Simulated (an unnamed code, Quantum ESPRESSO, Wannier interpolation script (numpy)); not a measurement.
# 1 ML V on Re(0001), fcc site, 1 substrate layers: anisotropy of the anomalous Hall effect, part 2 of 2

The moments of 1 ML V on Re(0001), fcc site, 1 substrate layers are set along different axes. Does the Hall vector follow them, and does its size change?

unnamed code; PBE, plane waves, spinors with spin–orbit coupling; Wannier interpolation.

So far. Step 4 (Sums over the zone): On the meshes from coarse to fine the spin Hall component z:xy at 300 K reads -0.933, -0.891 and -0.894 (hbar/e) e²/h. The last step changes it by under 1 %, so at the Fermi energy the sum has settled for this model. Step 5 (The state with spin–orbit coupling, the unnamed code): The run ends ferromagnetic; some typed moments changed sign, turned or fell under 0.15 μB.

### Step 6. Overlaps and projections

Level of this step: PBE plane-wave DFT on spinors with spin-orbit coupling, norm-conserving fully relativistic potentials; Wannier functions (unnamed code).

The Wannier step is made anew for this run.

Trial orbitals: Re 6s, Re 6p, Re 5d, V 4s, V 4p and V 3d (36 spinor functions). The windows are counted from the Fermi energy of the run before: outer to 38.0 eV above it, frozen to 3.0 eV.

The input, input.yaml:

```yaml
crystal:
  lattice:
    - [2.7608, 0.0, 0.0]
    - [-1.3804, 2.390923, 0.0]
    - [0.0, 0.0, 16.204519]
  atoms:
    - { symbol: Re, position: [0.0, 0.0, 0.431978], spin: 1.0, spin_axis: [1.0, 0.0, 0.0] }
    - { symbol: V, position: [0.666667, 0.333333, 0.568022], spin: 1.5, spin_axis: [1.0, 0.0, 0.0] }
kpoints:
  mp_grid: { grid: [9, 9, 1] }
scf:
  occupations: { method: fermi_dirac, width: 0.05 }
  n_extra_bands: 26
  max_iter: 120
hamiltonian:
  xc: pbe
  pseudopotentials: { kind: nc_fr }
magnetization:
  noncollinear: true
  spin_orbit: true
basis:
  ecutwfc: 910.0
checkpoint:
  read: ck
  post_process_only: true
output:
  wannier:
    kmesh: [6, 6, 1]
    projections:
      - { species: Re, l: s, shell: 6 }
      - { species: Re, l: p, shell: 6 }
      - { species: Re, l: d, shell: 5 }
      - { species: V, l: s, shell: 4 }
      - { species: V, l: p, shell: 4 }
      - { species: V, l: d, shell: 3 }
    seedname: w
    disentanglement: { window: [-5.53, 40.17], frozen_window: [-5.53, 5.17] }
```

Launch:

```console
$ dft run input.yaml --threads 2 --pin off --max-ram 6144MiB --backend cpu --events-out ev --progress --plain --runs-dir out
```

Numbers of over 12 decimals in the logs are rounded to 6 here.

Output:

```text
[...]
Re: the file doesn't list 6p, so it is added from the neutral free atom
V: the file doesn't list 4p, so it is added from the neutral free atom
[...]
Crystal: 2 atoms, lattice volume = 106.964 Å³
Basis set: ecut = 910 eV, 6643 PW (Γ)
Bands: 54, of which v1, the nominal top of the filled ones, is band 28 counted from 1 (27 counted from 0)
Symmetry: 2 space group operations
[...]
--- Band table (eV; the first three rows and the last of 45) ---
  k-point 0: bands = [... 24 lower, 1.1532, 1.4621, 1.4628, 1.6975, 1.6980, 2.3335, 2.4679, 2.8814, ... 22 higher]
  k-point 1: bands = [... 24 lower, 1.1020, 1.4737, 1.6055, 1.7758, 1.8954, 2.0595, 2.0609, 2.6511, ... 22 higher]
  k-point 2: bands = [... 24 lower, 0.7343, 1.3885, 1.6917, 2.1737, 2.2212, 2.5394, 2.6421, 2.7041, ... 22 higher]
  k-point 44: bands = [... 24 lower, 1.3789, 1.5128, 1.8061, 1.9337, 2.3668, 2.9281, 3.3137, 3.7099, ... 22 higher]
[key lines of the parts left out:]
Magnetization: |M| = 1.9654 μB,  M = (+1.9654, -0.0000, +0.0000) μB
Free energy (F): -4372.045936 eV
Fermi energy:    2.169938 eV
```

Run time: 13 min. Hardware: 2 threads of Arm Neoverse V2, shared host; peak memory 2.8 GiB; 27 min of CPU time.

The run warns that some states missed the solver's threshold; the test on the path below shows whether that reached the model.

The run wrote the overlaps, projections and energies for the next step.

### Step 7. Interpolation on dense meshes

The script again builds its own model from the overlaps and sums it.

The input, berry.in:

```
seed = w
model = projections
fermi_energy = 2.16994
temperature = 300
threads = 2
electrons = 12
moments = 0.053 0.000 0.000  1.414 -0.000 0.000
meshes = 54 54 1  108 108 1  162 162 1
reduce_mesh = true
outer_window = -5.53 40.04
frozen_window = -5.53 5.17
subspace_iterations = 15
spread_steps = 150
start = atomic
l_leaves_out = 2 5  # p shells of the metals
broadening = 0.1
plane = -0.5 -0.5 -0.0  1 0 0  0 1 0
plane_points = 61
node_window = 0.2
node_mesh = 14
tight_binding_limit = true
bands_file = bands.tsv
path = 0 0 0  0.49999999 6.8e-09 0  0.33333333 0.33333334 0  0 0 0
check_window = 1.5
```

Launch:

```console
$ python berry.py berry.in
```

Output:

```text
Wannier interpolation of Berry-phase quantities

 bands 168, functions 36, k-points 36 (6 6 1), neighbours 8
 states in the outer window: 123 to 151; frozen: 18 to 24
 subspace: Omega_I = 32.6591 A^2 after 15 iterations; least singular value of the projections 5.53e-02; spread descent 150 steps; share on the trial orbitals 0.9617
 total spread 41.6434 A^2
   n      centre (A)                     spread (A^2)
   1    0.0078   -0.0073    7.1874     1.0185
   2   -0.0078   -0.0073    7.1874     1.0185
   3    0.2842   -0.3606    6.2232     1.3750
   4   -0.2842   -0.3606    6.2232     1.3750
   5   -0.4791   -0.0418    6.3229     1.3764
   6    0.4791   -0.0418    6.3229     1.3764
[...]
sums are averaged over 2 operations of the point group (0 with time reversal)
 Fermi level of the model for 12 electrons at 300 K: 2.1659 eV (-4 meV from the typed one)

 bands on the path within 1.5 eV of the Fermi level: miss against the run's own, r.m.s. 5.6 meV, largest 36 meV (889 levels)
 model ready after 17 s

 anomalous Hall conductivity at the Fermi level (S/cm)
   mesh            T = 0: yz          zx          xy    |  T: yz          zx          xy       seconds   points summed
   54   54    1         13.3         0.0         0.0  |        10.6         0.0         0.0       3.4      2916
  108  108    1         19.4         0.0         0.0  |        10.9         0.0         0.0       6.9      6156
  162  162    1         14.4         0.0         0.0  |        10.2         0.0         0.0      15.1     13608
 mesh 54 54 1: spin Hall z:xy x:yz y:zx     -71.7       9.5      -1.4; orbital    1940.5    -185.0     632.6; Nernst   0.039   0.000   0.000
 mesh 108 108 1: spin Hall z:xy x:yz y:zx     -73.8       9.6      -0.6; orbital    1938.9    -184.6     635.5; Nernst   0.042   0.000   0.000
 mesh 162 162 1: spin Hall z:xy x:yz y:zx     -75.5       9.5      -0.4; orbital    1938.4    -184.5     635.6; Nernst   0.039   0.000   0.000
 without the off-diagonal position elements, mesh 108 108 1, at T:         8.7         0.0         0.0
 largest part removed by the averaging on the shifted mesh 54 54 1 (noise of model and mesh): ahc 4, shc 17, ohc 19

 at the Fermi level, T = 300 K: states below 12.000, density of states 3.108 /eV a cell
 anomalous Nernst conductivity yz zx xy (A/(m K)):     0.039     0.000     0.000
 plasma energies xx yy zz (eV):    3.132    3.121    0.000
 spin moment of the model (muB):    2.057    0.000    0.000
 orbital moment about the atoms (muB):  -0.0144   0.0000   0.0000
 spin Hall conductivity ((hbar/e) S/cm); rows current, columns field
   x        27.3        0.0        0.0
             0.0      -31.3        9.5
             0.0      -11.6        0.4
   y         0.0       -2.3       -9.2
            38.8        0.0        0.0
            -0.4        0.0        0.0
   z         0.0      -75.5        0.9
          -111.1        0.0        0.0
            -6.4        0.0        0.0
 orbital (atom-centred) Hall conductivity ((hbar/e) S/cm); rows current, columns field
   x        87.2        0.0        0.0
             0.0     -110.6     -184.5
             0.0     -703.7        2.6
   y         0.0      -44.3      190.7
           -18.7        0.0        0.0
           635.6        0.0        0.0
   z         0.0     1938.4       -4.3
         -1992.0        0.0        0.0
           -37.1        0.0        0.0
 Berry curvature dipole D_ab:   0.0000   0.0124  -0.0231  -0.0090   0.0000   0.0000   0.0000   0.0000   0.0000

[...]
curvature map on 61 x 61 points: largest |Omega| x y z (A^2)       20.0       20.9      134.0

 touching points of neighbouring bands within 0.2 eV: 2 found (0 s; the search isn't exhaustive)
    k (fractional)              lower band  E-EF (eV)  Chern number
   0.0000   0.1571   0.0000       14      -0.083 line or unresolved
   0.0000   0.2329   0.0000       12       0.065 line or unresolved

 done after 50 s
```

The job ended after 50 s (2 threads; peak memory 0.64 GiB; 83 s of CPU time).

The model follows the run's bands within 1.5 eV of the Fermi energy to 5.6 meV r.m.s. and 36 meV at worst, inside the 50 and 400 meV that were set as limits.

The magnetic point group allows no Hall current in the plane, so the Hall and Nernst sums vanish at every filling.

### Step 8. Trends

| run | Hall conductance, xy (e²/h) | miss along the path near the Fermi energy, r.m.s. (eV) | core-minutes |
| --- | --- | --- | --- |
| spin along (0.00, 0.00, 1.00) | 2.96 | 0.00523 | 20 |
| spin along (1.00, 0.00, 0.00) | 0 | 0.00560 | 36 |

### Step 9. Summary of results

```
Hall conductance, xy, spin along (0.00, 0.00, 1.00) : 2.96 e²/h
Hall conductance, xy, spin along (1.00, 0.00, 0.00) : 0 e²/h
```

The sheet's Hall conductance is 2.96 e²/h with the spin along the normal and 0 e²/h with it in the plane, where the symmetry of this direction forbids it at every filling. The free energy is lowest for spin along (0.00, 0.00, 1.00), by 0.62 meV a cell; on these meshes that difference is a rough guide at best. Only the intrinsic part is computed; wherever there are carriers, scattering adds side-jump and skew parts of either sign. The typed pattern was not held in full, so the values belong to the state that it reached, which need be neither the lowest nor the measured one. The atoms were not relaxed.

[Logs and program files are shortened in this print: banners, set-up blocks, solver, clock and traceback lines can be left out without a mark of their own.]

[Logs are printed without paths, hosts, clocks, repeated set-up lines and the standing remarks that a program may print on its own settings, such as how far it seeks lower states.]

[Hosts, paths, dates, database ids (printed as entryN), source tags and the programs' standing remarks are cut or masked in the printed files.]

[Where a cell is said to come from a database of computed structures, the database is the Materials Project.]

[Lattice constants of own cells that a recipe calls measured were typed without a cited source.]

[This study's Quantum ESPRESSO runs used version 7.5.]
